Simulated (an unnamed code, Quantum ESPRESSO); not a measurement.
# honeycomb BAs, 1 layer in a field-effect set-up, part 3 of 7

Wanted: induced charge and band edges of honeycomb BAs, 1 layer beside a charged plate.

Quantum ESPRESSO 7.5; plane-wave DFT, PBE, GBRV ultrasoft pseudopotentials; geometry by the unnamed code with PAW datasets.

So far. Step 3 (Self-consistent run: neutral sheet, no gate): The run needed 15 iterations to bring the estimated error under 1e-07 Ry.

## 6. Bands along a path: neutral sheet, no gate

The density is frozen and the levels are solved along a path.

Input file g0.bands.in:

```
&control
  prefix = 'g0.bands'
  outdir = './out'
  pseudo_dir = './pseudo'
  calculation = 'bands'
  tefield = .true.
  dipfield = .true.
/
&system
  ibrav = 0
  nat = 2
  ntyp = 2
  ecutwfc = 40
  ecutrho = 200
  occupations = 'smearing'
  smearing = 'fd'
  degauss = 0.004
  edir = 3
  emaxpos = 0.251636
  eopreg = 0.01
  eamp = 0.0
  nbnd = 10
/
&electrons
  conv_thr = 1e-07
  mixing_beta = 0.4
  electron_maxstep = 120
  mixing_mode = 'local-TF'
/
ATOMIC_SPECIES
  As  74.9216  as_pbe_v1.uspp.F.UPF
  B   10.8100  b_pbe_v1.4.uspp.F.UPF
CELL_PARAMETERS angstrom
  3.38418265601982 0.00000000000000 0.00000000000000
  -1.69209132800991 2.93078815115986 -0.00000000000000
  0.00000000000000 -0.00000000000000 22.00000000000000
ATOMIC_POSITIONS crystal
  As  0.666666666667 0.333333333333 0.499999790061
  B   0.333333333333 0.666666666667 0.500000209939
K_POINTS crystal_b
4
  0.0000000000 0.0000000000 0.0000000000 14
  0.5000000000 0.0000000000 0.0000000000 14
  0.3333333333 0.3333333333 0.0000000000 14
  0.0000000000 0.0000000000 0.0000000000 1
```

Command:

```sh
cp -r out/g0.save out/g0.bands.save
cp out/g0.xml out/g0.bands.xml
OMP_NUM_THREADS=1 mpirun -n 4 pw.x -nk 4 -in g0.bands.in > g0.bands.out
```

What it wrote:

```text
[banner, memory and clock lines left out]
Program PWSCF v.7.5 starts

          URL

     Presently no symmetry can be used with electric field

     Atomic positions and unit cell read from directory:
     ./out/g0.bands.save/

     G-vector sticks info

     bravais-lattice index     =            0
     lattice parameter (alat)  =       6.3952  a.u.
     unit-cell volume          =    1472.5075 (a.u.)^3
     number of atoms/cell      =            2
     number of atomic types    =            2
     number of electrons       =         8.00
     number of Kohn-Sham states=           10
     kinetic-energy cutoff     =      40.0000  Ry
     charge density cutoff     =     200.0000  Ry
     Exchange-correlation=  SLA  PW   PBX  PBC
                           (   1   4   3   4   0   0   0)

     celldm(1)=   6.395178  celldm(2)=   0.000000  celldm(3)=   0.000000
     celldm(4)=   0.000000  celldm(5)=   0.000000  celldm(6)=   0.000000

     crystal axes: (cart. coord. in units of alat)
               a(1) = (   1.000000   0.000000   0.000000 )
               a(2) = (  -0.500000   0.866025  -0.000000 )
               a(3) = (   0.000000  -0.000000   6.500831 )

     reciprocal axes: (cart. coord. in units 2 pi/alat)
               b(1) = (  1.000000  0.577350  0.000000 )
               b(2) = ( -0.000000  1.154701  0.000000 )
               b(3) = ( -0.000000  0.000000  0.153826 )

     PseudoPot. # 1 for As read from file:
     ./pseudo/as_pbe_v1.uspp.F.UPF
     Pseudo is Ultrasoft + core correction, Zval =  5.0
     Generated by new atomic code, or converted to UPF format
     Using radial grid of  875 points,  6 beta functions with:
                l(1) =   0
                l(2) =   0
                l(3) =   1
                l(4) =   1
                l(5) =   2
                l(6) =   2
     Q(r) pseudized with  8 coefficients,  rinner =    1.300   1.300   1.300
                                                       1.300   1.300

     PseudoPot. # 2 for B  read from file:
     ./pseudo/b_pbe_v1.4.uspp.F.UPF
     Pseudo is Ultrasoft + core correction, Zval =  3.0
     Generated by new atomic code, or converted to UPF format
     Using radial grid of  781 points,  4 beta functions with:
                l(1) =   0
                l(2) =   0
                l(3) =   1
                l(4) =   1
     Q(r) pseudized with  8 coefficients,  rinner =    1.100   1.100   1.100

     atomic species   valence    mass     pseudopotential
     As                5.00    74.92160     As( 1.00)
     B                 3.00    10.81000     B ( 1.00)

     No symmetry found

   Cartesian axes

     site n.     atom                  positions (alat units)
         1        As     tau(   1) = (   0.5000000   0.2886751   3.2504142  )
         2        B      tau(   2) = (  -0.0000000   0.5773503   3.2504169  )

     number of k points=    43  Fermi-Dirac smearing, width (Ry)=  0.0040
                       cart. coord. in units 2pi/alat
        k(    1) = (   0.0000000   0.0000000   0.0000000), wk =   0.0465116
        k(    2) = (   0.0357143   0.0206197   0.0000000), wk =   0.0465116
        k(    3) = (   0.0714286   0.0412393   0.0000000), wk =   0.0465116
        k(    4) = (   0.1071429   0.0618590   0.0000000), wk =   0.0465116
        k(    5) = (   0.1428571   0.0824786   0.0000000), wk =   0.0465116
        k(    6) = (   0.1785714   0.1030983   0.0000000), wk =   0.0465116
        k(    7) = (   0.2142857   0.1237179   0.0000000), wk =   0.0465116
        k(    8) = (   0.2500000   0.1443376   0.0000000), wk =   0.0465116
        k(    9) = (   0.2857143   0.1649572   0.0000000), wk =   0.0465116
        k(   10) = (   0.3214286   0.1855769   0.0000000), wk =   0.0465116
        k(   11) = (   0.3571429   0.2061965   0.0000000), wk =   0.0465116
        k(   12) = (   0.3928571   0.2268162   0.0000000), wk =   0.0465116
        k(   13) = (   0.4285714   0.2474358   0.0000000), wk =   0.0465116
        k(   14) = (   0.4642857   0.2680555   0.0000000), wk =   0.0465116
        k(   15) = (   0.5000000   0.2886751   0.0000000), wk =   0.0465116
        k(   16) = (   0.4880952   0.3092948   0.0000000), wk =   0.0465116
        k(   17) = (   0.4761905   0.3299144   0.0000000), wk =   0.0465116
        k(   18) = (   0.4642857   0.3505341   0.0000000), wk =   0.0465116
        k(   19) = (   0.4523810   0.3711537   0.0000000), wk =   0.0465116
        k(   20) = (   0.4404762   0.3917734   0.0000000), wk =   0.0465116
        k(   21) = (   0.4285714   0.4123930   0.0000000), wk =   0.0465116
        k(   22) = (   0.4166667   0.4330127   0.0000000), wk =   0.0465116
        k(   23) = (   0.4047619   0.4536324   0.0000000), wk =   0.0465116
        k(   24) = (   0.3928571   0.4742520   0.0000000), wk =   0.0465116
        k(   25) = (   0.3809524   0.4948717   0.0000000), wk =   0.0465116
        k(   26) = (   0.3690476   0.5154913   0.0000000), wk =   0.0465116
        k(   27) = (   0.3571429   0.5361110   0.0000000), wk =   0.0465116
        k(   28) = (   0.3452381   0.5567306   0.0000000), wk =   0.0465116
        k(   29) = (   0.3333333   0.5773503   0.0000000), wk =   0.0465116
        k(   30) = (   0.3095238   0.5361110   0.0000000), wk =   0.0465116
        k(   31) = (   0.2857143   0.4948717   0.0000000), wk =   0.0465116
        k(   32) = (   0.2619048   0.4536324   0.0000000), wk =   0.0465116
        k(   33) = (   0.2380952   0.4123930   0.0000000), wk =   0.0465116
        k(   34) = (   0.2142857   0.3711537   0.0000000), wk =   0.0465116
        k(   35) = (   0.1904762   0.3299144   0.0000000), wk =   0.0465116
        k(   36) = (   0.1666667   0.2886751   0.0000000), wk =   0.0465116
        k(   37) = (   0.1428571   0.2474358   0.0000000), wk =   0.0465116
        k(   38) = (   0.1190476   0.2061965   0.0000000), wk =   0.0465116
        k(   39) = (   0.0952381   0.1649572   0.0000000), wk =   0.0465116
        k(   40) = (   0.0714286   0.1237179   0.0000000), wk =   0.0465116
        k(   41) = (   0.0476190   0.0824786   0.0000000), wk =   0.0465116
        k(   42) = (   0.0238095   0.0412393   0.0000000), wk =   0.0465116
        k(   43) = (   0.0000000   0.0000000   0.0000000), wk =   0.0465116

     Dense  grid:    70321 G-vectors     FFT dimensions: (  30,  30, 192)

     Smooth grid:    50309 G-vectors     FFT dimensions: (  25,  25, 180)

     The potential is recalculated from file :
     ./out/g0.bands.save/charge-density

     negative rho (up, down):  2.613E-04 0.000E+00

     Adding external electric field

     Computed dipole along edir(3) :
        Dipole               -0.0003 Ry au,         -0.0007 Debye
        Dipole field         -0.0000 Ry au,

        Potential amp.        0.0002 Ry
        Total length         41.1582 bohr

     Starting wfcs are    8 randomized atomic wfcs +    2 random wfcs

     Band Structure Calculation
     Davidson diagonalization with overlap

     ethr =  1.25E-09,  avg # of iterations = 67.4

     End of band structure calculation

          k = 0.0000 0.0000 0.0000 (  6323 PWs)   bands (ev):

   -17.0832  -7.1726  -4.8132  -4.8132   0.3631   0.5712   1.3754   1.5538
     1.5538   1.6135

          k = 0.0357 0.0206 0.0000 (  6309 PWs)   bands (ev):

   -17.0655  -7.1526  -4.9404  -4.8539   0.3902   0.6217   1.3971   1.5840
     1.6341   1.6372

          k = 0.0714 0.0412 0.0000 (  6327 PWs)   bands (ev):

   -17.0125  -7.0928  -5.2902  -4.9694   0.4593   0.6986   1.4620   1.6946
     1.7502   1.8681

          k = 0.1071 0.0619 0.0000 (  6335 PWs)   bands (ev):

   -16.9246  -6.9934  -5.7950  -5.1428   0.5480   0.6910   1.5697   1.8107
     2.1092   2.2384

          k = 0.1429 0.0825 0.0000 (  6339 PWs)   bands (ev):

   -16.8024  -6.8549  -6.3919  -5.3535   0.5019   0.7578   1.7187   1.9674
     2.6261   2.7233

          k = 0.1786 0.1031 0.0000 (  6335 PWs)   bands (ev):

   -16.6467  -7.0365  -6.6782  -5.5824   0.3316   0.9421   1.9017   2.1682
     2.6348   3.0303

          k = 0.2143 0.1237 0.0000 (  6337 PWs)   bands (ev):

   -16.4591  -7.6991  -6.4645  -5.8138   0.1382   1.1765   1.9691   2.2735
     2.4133   3.2289

          k = 0.2500 0.1443 0.0000 (  6325 PWs)   bands (ev):

   -16.2417  -8.3596  -6.2155  -6.0363  -0.0538   1.4544   1.4548   2.4738
     2.7029   3.5037

          k = 0.2857 0.1650 0.0000 (  6323 PWs)   bands (ev):

   -15.9980  -9.0028  -6.2411  -5.9339  -0.2325   0.8528   1.7750   2.7888
     3.0369   3.8255

          k = 0.3214 0.1856 0.0000 (  6291 PWs)   bands (ev):

   -15.7333  -9.6151  -6.4221  -5.6242  -0.3910   0.2494   2.1366   3.1514
     3.4152   4.1897

          k = 0.3571 0.2062 0.0000 (  6293 PWs)   bands (ev):

   -15.4564 -10.1824  -6.5750  -5.2937  -0.5248  -0.3334   2.5379   3.5553
     3.8376   4.5932

          k = 0.3929 0.2268 0.0000 (  6281 PWs)   bands (ev):

   -15.1822 -10.6858  -6.6967  -4.9558  -0.8741  -0.6311   2.9761   3.9964
     4.3038   5.0309

          k = 0.4286 0.2474 0.0000 (  6268 PWs)   bands (ev):

   -14.9358 -11.0976  -6.7849  -4.6368  -1.3414  -0.7081   3.4449   4.4674
     4.8114   5.4870

          k = 0.4643 0.2681 0.0000 (  6272 PWs)   bands (ev):

   -14.7562 -11.3771  -6.8384  -4.3881  -1.6803  -0.7547   3.9228   4.9481
     5.1427   5.3952

          k = 0.5000 0.2887 0.0000 (  6270 PWs)   bands (ev):

   -14.6888 -11.4779  -6.8563  -4.2891  -1.8095  -0.7703   4.2363   4.8448
     5.2815   5.6902

          k = 0.4881 0.3093 0.0000 (  6272 PWs)   bands (ev):

   -14.6844 -11.4740  -6.8936  -4.2823  -1.8113  -0.7192   4.2416   4.8512
     5.2586   5.6965

          k = 0.4762 0.3299 0.0000 (  6270 PWs)   bands (ev):

   -14.6712 -11.4625  -7.0012  -4.2619  -1.8167  -0.5704   4.2572   4.8706
     5.1844   5.7159

          k = 0.4643 0.3505 0.0000 (  6266 PWs)   bands (ev):

   -14.6495 -11.4436  -7.1683  -4.2281  -1.8266  -0.3345   4.2830   4.9027
     5.0499   5.7493

          k = 0.4524 0.3712 0.0000 (  6272 PWs)   bands (ev):

   -14.6196 -11.4179  -7.3804  -4.1808  -1.8421  -0.0262   4.3185   4.8559
     4.9474   5.7976

          k = 0.4405 0.3918 0.0000 (  6256 PWs)   bands (ev):

   -14.5821 -11.3863  -7.6227  -4.1203  -1.8648   0.3394   4.3630   4.6191
     5.0043   5.8611

          k = 0.4286 0.4124 0.0000 (  6240 PWs)   bands (ev):

   -14.5379 -11.3500  -7.8814  -4.0468  -1.8967   0.7482   4.3631   4.4157
     5.0729   5.9398

          k = 0.4167 0.4330 0.0000 (  6244 PWs)   bands (ev):

   -14.4882 -11.3106  -8.1443  -3.9608  -1.9400   1.1867   4.1082   4.4758
     5.1526   6.0336

          k = 0.4048 0.4536 0.0000 (  6244 PWs)   bands (ev):

   -14.4344 -11.2704  -8.4004  -3.8629  -1.9966   1.6413   3.8692   4.5431
     5.2422   6.1423

          k = 0.3929 0.4743 0.0000 (  6248 PWs)   bands (ev):

   -14.3787 -11.2324  -8.6392  -3.7541  -2.0683   2.0958   3.6567   4.6192
     5.3404   6.2658

          k = 0.3810 0.4949 0.0000 (  6262 PWs)   bands (ev):

   -14.3235 -11.2000  -8.8505  -3.6363  -2.1552   2.5285   3.4779   4.7095
     5.4452   6.4039

          k = 0.3690 0.5155 0.0000 (  6272 PWs)   bands (ev):

   -14.2724 -11.1767  -9.0244  -3.5132  -2.2553   2.9078   3.3371   4.8256
     5.5542   6.5100

          k = 0.3571 0.5361 0.0000 (  6260 PWs)   bands (ev):

   -14.2296 -11.1643  -9.1525  -3.3924  -2.3610   3.1944   3.2370   4.9781
     5.6661   6.4585

          k = 0.3452 0.5567 0.0000 (  6268 PWs)   bands (ev):

   -14.1999 -11.1618  -9.2294  -3.2918  -2.4539   3.1779   3.3599   5.1409
     5.7861   6.3597

          k = 0.3333 0.5774 0.0000 (  6276 PWs)   bands (ev):

   -14.1888 -11.1629  -9.2543  -3.2481  -2.4955   3.1587   3.4092   5.2176
     5.8792   6.2576

          k = 0.3095 0.5361 0.0000 (  6288 PWs)   bands (ev):

   -14.2415 -11.1359  -9.1670  -3.4300  -2.3161   3.2290   3.2740   4.9416
     5.4880   6.4552

          k = 0.2857 0.4949 0.0000 (  6248 PWs)   bands (ev):

   -14.4073 -11.0076  -8.9429  -3.8126  -1.9248   2.9837   3.4158   4.3949
     4.9526   5.7702

          k = 0.2619 0.4536 0.0000 (  6262 PWs)   bands (ev):

   -14.6684 -10.7491  -8.6281  -4.2511  -1.4447   2.6372   3.6613   3.8053
     4.4337   5.1676

          k = 0.2381 0.4124 0.0000 (  6274 PWs)   bands (ev):

   -14.9864 -10.3726  -8.2519  -4.6976  -0.9073   2.2805   3.2375   3.8068
     3.9495   4.5870

          k = 0.2143 0.3712 0.0000 (  6291 PWs)   bands (ev):

   -15.3252  -9.9008  -7.8331  -5.1301  -0.3249   1.9383   2.7112   3.5075
     3.5952   4.0233

          k = 0.1905 0.3299 0.0000 (  6305 PWs)   bands (ev):

   -15.6596  -9.3533  -7.3865  -5.5353   0.2934   1.6262   2.2345   3.1106
     3.1966   3.5186

          k = 0.1667 0.2887 0.0000 (  6309 PWs)   bands (ev):

   -15.9737  -8.7456  -6.9259  -5.9049   0.9360   1.3547   1.8115   2.7598
     2.7954   3.0732

          k = 0.1429 0.2474 0.0000 (  6349 PWs)   bands (ev):

   -16.2573  -8.0913  -6.4669  -6.2330   1.1304   1.4453   1.5828   2.4410
     2.4547   2.6871

          k = 0.1190 0.2062 0.0000 (  6339 PWs)   bands (ev):

   -16.5040  -7.4051  -6.5156  -6.0271   0.9529   1.1424   2.0301   2.1944
     2.3239   2.3606

          k = 0.0952 0.1650 0.0000 (  6345 PWs)   bands (ev):

   -16.7099  -6.7499  -6.7071  -5.6269   0.7957   0.9284   1.8303   1.9777
     2.0934   2.7593

          k = 0.0714 0.1237 0.0000 (  6339 PWs)   bands (ev):

   -16.8721  -6.9339  -6.0287  -5.2876   0.6281   0.8207   1.6340   1.8034
     1.8853   2.6601

          k = 0.0476 0.0825 0.0000 (  6321 PWs)   bands (ev):

   -16.9891  -7.0662  -5.4237  -5.0294   0.4899   0.7430   1.4908   1.6717
     1.7354   2.0883

          k = 0.0238 0.0412 0.0000 (  6299 PWs)   bands (ev):

   -17.0596  -7.1460  -4.9807  -4.8680   0.3987   0.6366   1.4043   1.5854
     1.6435   1.6724

          k = 0.0000 0.0000 0.0000 (  6323 PWs)   bands (ev):

   -17.0832  -7.1726  -4.8132  -4.8132   0.3631   0.5712   1.3754   1.5538
     1.5538   1.6135

     XML data file, pseudopotentials, collected wavefunctions

```

This step gave:

* conduction bottom, on the run's zero: -2.496 eV
* gap by band count: 0.7526 eV

Band numbers count within the set of bands kept for display. Electronic bands along the path, in eV, zero at the highest filled level of the SCF mesh; v1 is the highest filled band, c1 the lowest empty one:

```
  point     v3     v2     v1    c1    c2    c3    c4
      Γ  -3.92  -1.57  -1.57  3.61  3.82  4.62  4.80
halfway  -5.11  -2.97  -2.79  3.19  4.70  4.70  5.72
      M  -8.23  -3.61  -1.04  1.44  2.48  7.48  8.09
halfway  -8.06  -4.90  -0.71  1.31  4.43  7.36  7.72
      K  -7.91  -6.01   0.00  0.75  6.41  6.66  8.47
halfway  -5.50  -3.68  -2.66  4.18  4.60  5.06  6.01
      Γ  -3.92  -1.57  -1.57  3.61  3.82  4.62  4.80
```

The electronic bands as a text plot (rows in eV, shown from -8.0 to 4.9 only):

```
    4.6 |+++++   +++               +                +++++    ++++
    4.1 |++++++++   +             +                 ++  +++++++++
    3.5 |++++ +++++  ++          +                 +         ++++
    3.0 |          +++++        +                ++
    2.4 |               ++++++++               ++
    1.9 |                 +                   +
    1.4 |                  +++++++++++      ++
    0.8 |                             ++++++
    0.3 |
   -0.2 |                             ******
   -0.8 |                      *******      ***
   -1.3 |*                *****                **               *
   -1.8 | ****         ***                       **        *****
   -2.4 |    ******  **                            *     **  *
   -2.9 |     **   ****                             *****  **
   -3.4 |     *****    ********                     *********
   -4.0 |*****  *              **                  *    *    ****
   -4.5 |        **              **              **
   -5.1 |          *               **          **     **
   -5.6 |           *                **     ***     **
   -6.1 |            **                *****       *
   -6.7 |                                        **
   -7.2 |              ***                     **
   -7.7 |                 *          **********
         Γ                   M           K                      Γ
```

Along this path the valence top lies at K and the conduction bottom at K.

(Continued in part 4 of 7.)

[Logs are printed without paths, hosts, clocks, repeated set-up lines and the standing remarks that a program may print on its own settings, such as how far it seeks lower states.]

[Hosts, paths, dates, database ids (printed as entryN), source tags and the programs' standing remarks are cut or masked in the printed files.]

[Maps of the electrostatic potential energy from the unnamed code leave out the sawtooth potential of an applied field or a dipole correction, so their vacuum need not be flat; planar profiles and work functions include it.]
